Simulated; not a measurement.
## The 1T-CdF2 bilayer (AA) between two gates

How do the bands of the 1T-CdF2 bilayer (AA) follow a displacement field between two gates?

Method: plane-wave DFT, PBE-D3(BJ), built-in PAW, in the first sound run; inputs show where later runs differ.

This is a report of a sequence of runs, with most program output left out.

### Step 1. Set-up

The cell holds 6 atoms: 4 F and 2 Cd. Cell: a = 2.723 Å, b = 2.723 Å, c = 45.768 Å, α = 90.0°, β = 90.0°, γ = 120.0°. Regions: layer 1: 1T-CdF2, 3 atoms (2 F and 1 Cd); layer 2: 1T-CdF2, 3 atoms (2 F and 1 Cd). Vacuum lies along c.

### Step 2. Relaxing the slab

The starting cell is a guess, so the in-plane lattice and the atoms are relaxed first, with the slab cut off from its images along the normal.

The input, input.yaml:

```yaml
crystal:
  lattice:
    - [2.723288, 0.0, 0.0]
    - [-1.361644, 2.3584365898, 0.0]
    - [0.0, 0.0, 45.7676157907]
  atoms:
    - { symbol: F, position: [0.6666666667, 0.3333333333, 0.4195106009] }
    - { symbol: Cd, position: [0.0, 0.0, 0.4450068809] }
    - { symbol: F, position: [0.3333333333, 0.6666666667, 0.4705031609] }
    - { symbol: F, position: [0.6666666667, 0.3333333333, 0.5294968391] }
    - { symbol: Cd, position: [0.0, 0.0, 0.5549931191] }
    - { symbol: F, position: [0.3333333333, 0.6666666667, 0.5804893991] }
  periodic: [true, true, false]
kpoints:
  mp_grid: { grid: [12, 12, 1] }
hamiltonian:
  xc: pbe
  dispersion: d3bj
scf:
  occupations: { method: fermi_dirac, width: 0.05 }
  convergence: { dr2_threshold: 1.0e-09 }
relax:
  f_tol: 0.004
  max_steps: 90
  cell: {}
output:
  write_potential: true
  write_density: true
  volumetric_format: npy
```

On the command line:

```sh
dft run input.yaml --threads 4 --pin off --max-ram 6144MiB --backend cpu --events-out ev --progress --plain --runs-dir out
```

Wall time 87 s (4 threads of Arm Neoverse V2, shared host); peak memory 1 GiB.

Step by step (22 of 24):

| step | energy less that of the first step (eV) | largest force component (eV/Å) | volume (Å³) |
| --- | --- | --- | --- |
| 1 | 0.0000 | 7.1369 | 293.95 |
| 2 | -5.3850 | 2.4365 | 323.28 |
| 3 | -7.0691 | 0.8330 | 354.01 |
| 4 | -7.6492 | 0.1388 | 386.37 |
| 5 | -7.6677 | 0.0209 | 395.47 |
| 6 | -7.6689 | 0.0071 | 394.41 |
| 8 | -7.6689 | 0.0006 | 394.42 |
| 9* | -8.4935 | 0.0221 | 394.42 |
| 10 | -8.9565 | 0.0185 | 423.60 |
| 11 | -9.1971 | 0.0560 | 458.79 |
| 12 | -9.2004 | 0.0199 | 473.34 |
| 13 | -9.2057 | 0.0049 | 471.49 |
| 14 | -9.2063 | 0.0010 | 471.19 |
| 15 | -9.2063 | 0.0002 | 471.21 |
| 16* | -9.4214 | 0.0042 | 471.21 |
| 17 | -9.4527 | 0.0060 | 486.27 |
| 19 | -9.4509 | 0.0094 | 494.28 |
| 20 | -9.4510 | 0.0044 | 494.15 |
| 21 | -9.4509 | 0.0001 | 494.24 |
| 22* | -9.4724 | 0.0009 | 494.24 |
| 23 | -9.4717 | 0.0001 | 495.44 |
| 24* | -9.4725 | 0.0001 | 495.44 |

Relaxation steps marked * repeat the geometry before them on a plane-wave basis chosen anew for their cell, so energy and pressure can jump there. Other such steps can lie between the rows shown.

Forces are held to the 12 operations that the run works with; a distortion that breaks them can't arise in this run.

| cell as run | before | after | change |
| --- | --- | --- | --- |
| a (Å) | 2.723 | 3.536 | +29.8 % |
| b (Å) | 2.723 | 3.536 | +29.8 % |

The atoms that moved most (Å, along periodic axes as changes of fractional coordinates times the final cell, across vacuum about the mean position):

| atom | dx | dy | dz | length |
| --- | --- | --- | --- | --- |
| F6 | 0.000 | 0.000 | -0.546 | 0.546 |
| F1 | 0.000 | 0.000 | 0.546 | 0.546 |
| Cd2 | 0.000 | 0.000 | 0.384 | 0.384 |
| Cd5 | 0.000 | 0.000 | -0.384 | 0.384 |
| F3 | 0.000 | 0.000 | 0.212 | 0.212 |
| F4 | 0.000 | 0.000 | -0.212 | 0.212 |

The relaxed structure:

```xyz
6
Lattice="3.5355 0.0000 0.0000 -1.7678 3.0618 0.0000 0.0000 0.0000 45.7676" Properties=species:S:1:pos:R:3
F     1.7678    1.0206   19.7465
Cd    0.0000    0.0000   20.7505
F     0.0000    2.0412   21.7463
F     1.7678    1.0206   24.0213
Cd    0.0000    0.0000   25.0171
F     0.0000    2.0412   26.0211
```

This step gave:

| Property | Result |
| --- | --- |
| gap on the k-mesh | 3.508 eV |

The lattice constant a goes from 2.723 to 3.536 Å.

### Step 3. Gated layer, displacement field 0

The slab is cut off from its images along the normal. Two sheets of opposite charge stand for the gates, so the stack stays neutral in a displacement field; barriers ahead of the sheets keep electrons from leaking to them. The uncharged case sets the zero.

The cell differs from the one that the last finished run ended in (c 45.768 → 43.675 Å).

The input, input.yaml:

```yaml
crystal:
  lattice:
    - [3.5355136978, 0.0, 0.0]
    - [-1.7677568489, 3.0618446777, 0.0]
    - [0.0, 0.0, 43.6746334591]
  atoms:
    - { symbol: F, position: [0.6666666667, 0.3333333333, 0.4281661578] }
    - { symbol: Cd, position: [0.0, 0.0, 0.4511546981] }
    - { symbol: F, position: [0.3333333333, 0.6666666667, 0.4739545011] }
    - { symbol: F, position: [0.6666666667, 0.3333333333, 0.5260454989] }
    - { symbol: Cd, position: [0.0, 0.0, 0.5488453019] }
    - { symbol: F, position: [0.3333333333, 0.6666666667, 0.5718338422] }
  periodic: [true, true, false]
  symmetry: { detect: true }
kpoints:
  mp_grid: { grid: [30, 30, 1] }
  band_path:
    path: [[0, 0, 0], [0.5, 0, 0], [0.33333333, 0.33333333, 0], [0, 0, 0]]
    npoints: 16
hamiltonian:
  xc: pbe
  dispersion: d3bj
scf:
  occupations: { method: fermi_dirac, width: 0.02585 }
  convergence: { dr2_threshold: 1.0e-10 }
output:
  forces: true
  eigenvalues: true
  dos: { projected: true, e_range: [-3, 3], de: 0.01 }
  write_potential: true
  write_density: true
  volumetric_format: npy
  elf: true
external_charges:
  - { charge: 0, barrier: 10, axis: 3, height: 27.975, sigma: 0.25 }
  - { charge: 0, barrier: 10, axis: 3, height: 15.7, sigma: 0.25 }
```

Run time: 58 s. Hardware: 4 threads; peak memory 1.6 GiB.

This step gave:

```
gap on the k-mesh                                                                   : 3.511 eV
gap along the path                                                                  : 3.511 eV
smallest direct gap along the path                                                  : 3.511 eV
gap, the smaller of path and mesh                                                   : 3.511 eV
potential beyond the upper barrier and gate, less the barrier, from the Fermi level : 6.979 eV
```

Running mean over a fixed 2.8 Å (it still follows the layers) of the planar mean; beyond a gate it holds the 10 eV model barrier. The electron's electrostatic potential energy less the Fermi level by z:

| z (Å) | electron's electrostatic potential energy less the Fermi level (eV) |
| --- | --- |
| 4 | 17.0 |
| 5 | 17.0 |
| 6 | 17.0 |
| 7 | 17.0 |
| 8 | 17.0 |
| 9 | 17.0 |
| 10 | 17.0 |
| 11 | 17.0 |
| 12 | 17.0 |
| 13 | 17.0 |
| 14 | 16.9 |
| 15 | 14.5 |
| 16 | 10.9 |
| 17 | 6.92 |
| 18 | 2.75 |
| 19 | -1.42 |
| 20 | -2.84 |
| 21 | 0.828 |
| 22 | 2.05 |
| 23 | -0.378 |
| 24 | -3.26 |
| 25 | -0.0876 |
| 26 | 4.10 |
| 27 | 8.33 |
| 28 | 12.1 |
| 29 | 15.7 |
| 30 | 17.0 |
| 31 | 17.0 |
| 32 | 17.0 |
| 33 | 17.0 |
| 34 | 17.0 |
| 35 | 17.0 |
| 36 | 17.0 |
| 37 | 17.0 |
| 38 | 17.0 |
| 39 | 17.0 |
| 40 | 17.0 |

The density of states has structure finer than the step of the table below, so its rows give means over 0.2 eV, whole bins alone (the curve runs from -3 to 3 eV). Peaks (eV: height): -2.95: 14.2, -2.68: 9.61, -2.43: 14.5, -2.13: 22.9, -2.02: 14.9, -1.92: 33.9, -1.89: 35.3.

Table of density of states by energy, zero at the Fermi level of the run, which the smearing sets inside the gap; means over each step:

| energy (eV) | density of states (states/eV a cell) |
| --- | --- |
| -2.8 | 6.79 |
| -2.6 | 4.27 |
| -2.4 | 5.27 |
| -2.2 | 13.7 |
| -2.0 | 14.2 |
| -1.8 | 7.70 |
| -1.6 | 0 |
| -1.4 | 0 |
| -1.2 | 0 |
| -1.0 | 0 |
| -0.8 | 0 |
| -0.6 | 0 |
| -0.4 | 0 |
| -0.2 | 0 |
| 0.0 | 0 |
| 0.2 | 0 |
| 0.4 | 0 |
| 0.6 | 0 |
| 0.8 | 0 |
| 1.0 | 0 |
| 1.2 | 0 |
| 1.4 | 0 |
| 1.6 | 0.00107 |
| 1.8 | 0.212 |
| 2.0 | 0.245 |
| 2.2 | 0.258 |
| 2.4 | 0.272 |
| 2.6 | 0.483 |
| 2.8 | 0.617 |

Projected DOS per atom over height of the atomic layer and energy from the Fermi level. Layers: F Cd F F Cd F from below.

Ten even steps from '0' (0.00 states/eV) to '9' (3.36 states/eV), each cell a mean:
```
000000
000000
000000
000000
000000
000000
000000
000000
000000
000000
000000
000000
000000
000000
000000
000000
000000
414414
939939
514415
302203
505505
```
Columns: height of the atomic layer (Å) from 18.7 to 25.0 (not evenly spaced); rows upwards: energy from the Fermi level (eV) from -2.98 to 2.97.

Electronic bands along the path, in eV, zero at the Fermi level of the run, which the smearing sets inside the gap:

| point | band 31 | band 32 | band 33 | band 34 | band 35 | band 36 | band 37 | band 38 |
| --- | --- | --- | --- | --- | --- | --- | --- | --- |
| Γ | -1.87 | -1.87 | -1.81 | -1.81 | 1.71 | 2.57 | 5.48 | 6.58 |
| halfway | -2.43 | -2.11 | -1.94 | -1.86 | 3.31 | 3.87 | 6.56 | 7.64 |
| M | -2.14 | -2.13 | -1.91 | -1.81 | 5.48 | 5.69 | 7.43 | 7.55 |
| halfway | -2.20 | -2.14 | -1.99 | -1.93 | 5.64 | 5.89 | 7.95 | 8.05 |
| K | -2.22 | -2.22 | -1.99 | -1.99 | 5.87 | 6.15 | 8.60 | 9.16 |
| halfway | -2.41 | -2.18 | -2.04 | -1.89 | 3.74 | 4.23 | 6.88 | 7.95 |
| Γ | -1.87 | -1.87 | -1.81 | -1.81 | 1.71 | 2.57 | 5.48 | 6.58 |

ELF in the ca plane at fractional y = 0.000, with atoms of Cd within 0.2 Å of it. It is the smooth field of the valence electrons, not physical close to the nuclei.

Values, 5 rows by 16 columns, each cell a mean:
```
0.00 0.00 0.00 0.00 0.00 0.00 0.01 0.14 0.55 0.27 0.02 0.07 0.47 0.41 0.05 0.00
0.00 0.00 0.00 0.00 0.00 0.00 0.06 0.16 0.13 0.14 0.06 0.12 0.13 0.13 0.15 0.02
0.00 0.00 0.00 0.00 0.00 0.01 0.12 0.36 0.08 0.29 0.11 0.26 0.16 0.20 0.31 0.04
0.00 0.00 0.00 0.00 0.00 0.00 0.04 0.11 0.22 0.13 0.04 0.07 0.19 0.17 0.08 0.01
0.00 0.00 0.00 0.00 0.00 0.00 0.01 0.18 0.66 0.33 0.02 0.08 0.56 0.49 0.06 0.00
```
Columns run along c (16.0 Å, from fractional 0.26 to 0.62 of the cell), rows up along a (3.5 Å). Atoms in or near the plane, at fractional coordinates: Cd at (0.45, 0.00), Cd at (0.55, 0.00).

Electrostatic potential energy in the ca plane at fractional y = 0.000, with atoms of Cd within 0.2 Å of it. With pseudopotentials it is smooth inside the atoms' cores, unlike the true potential.

Ten even steps from '0' (-31 eV) to '9' (10 eV), each cell a mean:
```
99999999999998777776520000366776510001467777
99999999999998777777641012567776631013567777
99999999999998777777665445677777665445677777
99999999999998777777766666777777766666777777
99999999999998777777766666677777766666777777
99999999999998777777766566677777766566677777
99999999999998777777653224667777653234677777
99999999999998777776530001466776520002567777
99999999999998777776520000366766410000467777
```
Columns run along c (16.0 Å, from fractional 0.26 to 0.62 of the cell; values clipped at the 3rd and 97th percentile), rows up along a (3.5 Å). Atoms in or near the plane, at fractional coordinates: Cd at (0.45, 0.00), Cd at (0.55, 0.00).

Valence density in the ca plane at fractional y = 0.000, with atoms of Cd within 0.2 Å of it. It is the smooth field of the valence electrons, not physical close to the nuclei.

Ten steps, logarithmic in the rise over the least value, from '0' (0 e/Å³) to '9' (23 e/Å³), each cell a mean:
```
00000000000000000000137986200000148985200000
00000000000000000000024653100000025653100000
00000000000000000000011221100000011211000000
00000000000000000000111001100000111001100000
00000000000000000000111001110000110001100000
00000000000000000000011111100000111111100000
00000000000000000000012332100000013331000000
00000000000000000000136875200000136874100000
00000000000000000000148997300000158996200000
```
Columns run along c (16.0 Å, from fractional 0.26 to 0.62 of the cell), rows up along a (3.5 Å). Atoms in or near the plane, at fractional coordinates: Cd at (0.45, 0.00), Cd at (0.55, 0.00).

The gap, the smaller of path and mesh, is 3.511 eV.

### Step 4. Gated layer, displacement field 0.905 V/nm

Changes to input.yaml since step 3:

```diff
@@ -28,3 +28,2 @@
   eigenvalues: true
-  dos: { projected: true, e_range: [-3, 3], de: 0.01 }
   write_potential: true
@@ -32,5 +31,6 @@
   volumetric_format: npy
-  elf: true
 external_charges:
   - { charge: 0, barrier: 10, axis: 3, height: 27.975, sigma: 0.25 }
+  - { charge: -0.005413, axis: 3, height: 29.475, sigma: 0.42 }
   - { charge: 0, barrier: 10, axis: 3, height: 15.7, sigma: 0.25 }
+  - { charge: 0.005413, axis: 3, height: 14.2, sigma: 0.42 }
```

Wall time 65 s (4 threads); peak memory 1.5 GiB.

Numbers from this step:

| Item | Value |
| --- | --- |
| gap on the k-mesh | 3.441 eV |
| gap along the path | 3.441 eV |
| smallest direct gap along the path | 3.441 eV |
| gap, the smaller of path and mesh | 3.441 eV |
| potential beyond the upper barrier and gate, less the barrier, from the Fermi level | 7.435 eV |

The electronic bands at the labelled points (eV, zero at the Fermi level of the run, which the smearing sets inside the gap):

| point | band 31 | band 32 | band 33 | band 34 | band 35 | band 36 | band 37 | band 38 |
| --- | --- | --- | --- | --- | --- | --- | --- | --- |
| Γ | -1.95 | -1.95 | -1.77 | -1.77 | 1.67 | 2.55 | 5.45 | 6.56 |
| halfway | -2.43 | -2.12 | -2.02 | -1.83 | 3.28 | 3.86 | 6.53 | 7.62 |
| M | -2.24 | -2.07 | -1.98 | -1.78 | 5.42 | 5.70 | 7.36 | 7.56 |
| halfway | -2.27 | -2.16 | -2.01 | -1.91 | 5.59 | 5.89 | 7.89 | 8.06 |
| K | -2.28 | -2.27 | -2.00 | -1.97 | 5.82 | 6.15 | 8.57 | 9.09 |
| halfway | -2.46 | -2.20 | -2.07 | -1.88 | 3.70 | 4.22 | 6.84 | 7.93 |
| Γ | -1.95 | -1.95 | -1.77 | -1.77 | 1.67 | 2.55 | 5.45 | 6.56 |

Force by atom:

| atom | x (eV/Å) | y (eV/Å) | z (eV/Å) | size |
| --- | --- | --- | --- | --- |
| F1 | 0.0000 | 0.0000 | -0.0321 | 0.0321 |
| Cd2 | 0.0000 | 0.0000 | 0.0680 | 0.0680 |
| F3 | 0.0000 | 0.0000 | -0.0331 | 0.0331 |
| F4 | 0.0000 | 0.0000 | -0.0332 | 0.0332 |
| Cd5 | 0.0000 | 0.0000 | 0.0660 | 0.0660 |
| F6 | 0.0000 | 0.0000 | -0.0353 | 0.0353 |

The gap, the smaller of path and mesh, is 3.441 eV.

### Step 5. Gated layer, displacement field 1.81 V/nm

Changes to input.yaml since step 4:

```diff
@@ -33,4 +33,4 @@
   - { charge: 0, barrier: 10, axis: 3, height: 27.975, sigma: 0.25 }
-  - { charge: -0.005413, axis: 3, height: 29.475, sigma: 0.42 }
+  - { charge: -0.010825, axis: 3, height: 29.475, sigma: 0.42 }
   - { charge: 0, barrier: 10, axis: 3, height: 15.7, sigma: 0.25 }
-  - { charge: 0.005413, axis: 3, height: 14.2, sigma: 0.42 }
+  - { charge: 0.010825, axis: 3, height: 14.2, sigma: 0.42 }
```

Elapsed: 66 s, on 4 threads; peak memory 1.5 GiB; 4.4 min of CPU time.

The gap, the smaller of path and mesh, is 3.328 eV.

### Step 6. Gated layer, displacement field 2.71 V/nm

Changes to input.yaml since step 5:

```diff
@@ -33,4 +33,4 @@
   - { charge: 0, barrier: 10, axis: 3, height: 27.975, sigma: 0.25 }
-  - { charge: -0.010825, axis: 3, height: 29.475, sigma: 0.42 }
+  - { charge: -0.016238, axis: 3, height: 29.475, sigma: 0.42 }
   - { charge: 0, barrier: 10, axis: 3, height: 15.7, sigma: 0.25 }
-  - { charge: 0.010825, axis: 3, height: 14.2, sigma: 0.42 }
+  - { charge: 0.016238, axis: 3, height: 14.2, sigma: 0.42 }
```

It took 67 s on 4 threads; peak memory 1.5 GiB.

The electronic bands at the labelled points (eV, zero at the Fermi level of the run, which the smearing sets inside the gap):

| point | band 31 | band 32 | band 33 | band 34 | band 35 | band 36 | band 37 | band 38 |
| --- | --- | --- | --- | --- | --- | --- | --- | --- |
| Γ | -2.17 | -2.17 | -1.64 | -1.64 | 1.55 | 2.56 | 5.32 | 6.56 |
| halfway | -2.35 | -2.24 | -2.06 | -1.71 | 3.13 | 3.89 | 6.39 | 7.62 |
| M | -2.44 | -2.20 | -1.94 | -1.66 | 5.23 | 5.78 | 7.16 | 7.64 |
| halfway | -2.47 | -2.33 | -1.93 | -1.80 | 5.40 | 5.97 | 7.69 | 8.09 |
| K | -2.48 | -2.44 | -1.92 | -1.86 | 5.64 | 6.22 | 8.47 | 8.88 |
| halfway | -2.49 | -2.31 | -2.03 | -1.78 | 3.55 | 4.26 | 6.70 | 7.92 |
| Γ | -2.17 | -2.17 | -1.64 | -1.64 | 1.55 | 2.56 | 5.32 | 6.56 |

The gap, the smaller of path and mesh, is 3.199 eV.

### Step 7. Gated layer, displacement field 3.62 V/nm

Changes to input.yaml since step 6:

```diff
@@ -28,2 +28,3 @@
   eigenvalues: true
+  dos: { projected: true, e_range: [-3, 3], de: 0.01 }
   write_potential: true
@@ -31,6 +32,7 @@
   volumetric_format: npy
+  elf: true
 external_charges:
   - { charge: 0, barrier: 10, axis: 3, height: 27.975, sigma: 0.25 }
-  - { charge: -0.016238, axis: 3, height: 29.475, sigma: 0.42 }
+  - { charge: -0.02165, axis: 3, height: 29.475, sigma: 0.42 }
   - { charge: 0, barrier: 10, axis: 3, height: 15.7, sigma: 0.25 }
-  - { charge: 0.016238, axis: 3, height: 14.2, sigma: 0.42 }
+  - { charge: 0.02165, axis: 3, height: 14.2, sigma: 0.42 }
```

It took 68 s on 4 threads; peak memory 1.5 GiB.

Running mean over a fixed 2.8 Å (it still follows the layers) of the planar mean; beyond a gate it holds the 10 eV model barrier. Electron's electrostatic potential energy less the Fermi level against z:

| z (Å) | electron's electrostatic potential energy less the Fermi level (eV) |
| --- | --- |
| 4 | 15.0 |
| 5 | 15.0 |
| 6 | 15.0 |
| 7 | 15.0 |
| 8 | 15.0 |
| 9 | 15.0 |
| 10 | 15.0 |
| 11 | 15.0 |
| 12 | 15.0 |
| 13 | 15.0 |
| 14 | 15.0 |
| 15 | 12.8 |
| 16 | 9.53 |
| 17 | 5.91 |
| 18 | 2.03 |
| 19 | -1.96 |
| 20 | -3.24 |
| 21 | 0.575 |
| 22 | 1.99 |
| 23 | -0.255 |
| 24 | -3.00 |
| 25 | 0.311 |
| 26 | 4.72 |
| 27 | 9.26 |
| 28 | 13.4 |
| 29 | 17.2 |
| 30 | 18.7 |
| 31 | 18.8 |
| 32 | 18.8 |
| 33 | 18.8 |
| 34 | 18.8 |
| 35 | 18.8 |
| 36 | 18.8 |
| 37 | 18.8 |
| 38 | 18.8 |
| 39 | 18.8 |
| 40 | 18.8 |

The gap, the smaller of path and mesh, is 3.057 eV.

### Step 8. Gated layer, displacement field -1.81 V/nm

Changes to input.yaml since step 7:

```diff
@@ -35,4 +35,4 @@
   - { charge: 0, barrier: 10, axis: 3, height: 27.975, sigma: 0.25 }
-  - { charge: -0.02165, axis: 3, height: 29.475, sigma: 0.42 }
+  - { charge: 0.010825, axis: 3, height: 29.475, sigma: 0.42 }
   - { charge: 0, barrier: 10, axis: 3, height: 15.7, sigma: 0.25 }
-  - { charge: 0.02165, axis: 3, height: 14.2, sigma: 0.42 }
+  - { charge: -0.010825, axis: 3, height: 14.2, sigma: 0.42 }
```

Wall time 67 s (4 threads); peak memory 1.6 GiB; 4.4 min of CPU time.

The gap, the smaller of path and mesh, is 3.328 eV.

### Step 9. The series together

This step: plane-wave DFT, PBE-D3(BJ), built-in PAW; response to a displacement field between two gates.

The potential behind each gate is read from every run and counted from the uncharged case.

Numbers from this step:

```yaml
electrostatic_distance_between_the_gates: 10.58 Å
geometric_distance_between_the_gates: 15.27 Å
```

Electron's potential behind the upper gate less behind the lower, less the value without field. Step of the electron's potential energy between the gates against displacement field D/eps0:

| displacement field D/eps0 (V/nm) | step of the electron's potential energy between the gates (eV) |
| --- | --- |
| -1.81 | -1.91 |
| 0.00 | 0 |
| 0.90 | 0.957 |
| 1.81 | 1.91 |
| 2.71 | 2.87 |
| 3.62 | 3.83 |

[end of part 1 of 2]

[Logs are printed without paths, hosts, clocks, repeated set-up lines and the standing remarks that a program may print on its own settings, such as how far it seeks lower states.]

[Hosts, paths, dates, database ids (printed as entryN), source tags and the programs' standing remarks are cut or masked in the printed files.]

[Maps of the electrostatic potential energy from the program leave out the sawtooth potential of an applied field or a dipole correction, so their vacuum need not be flat; planar profiles and work functions include it.]

[The density of states shown here was stored with 400 of the rows of the run's finer table, so its peaks can read low, often by over a quarter, or be missed, and its means over a window can be off by a tenth or more.]
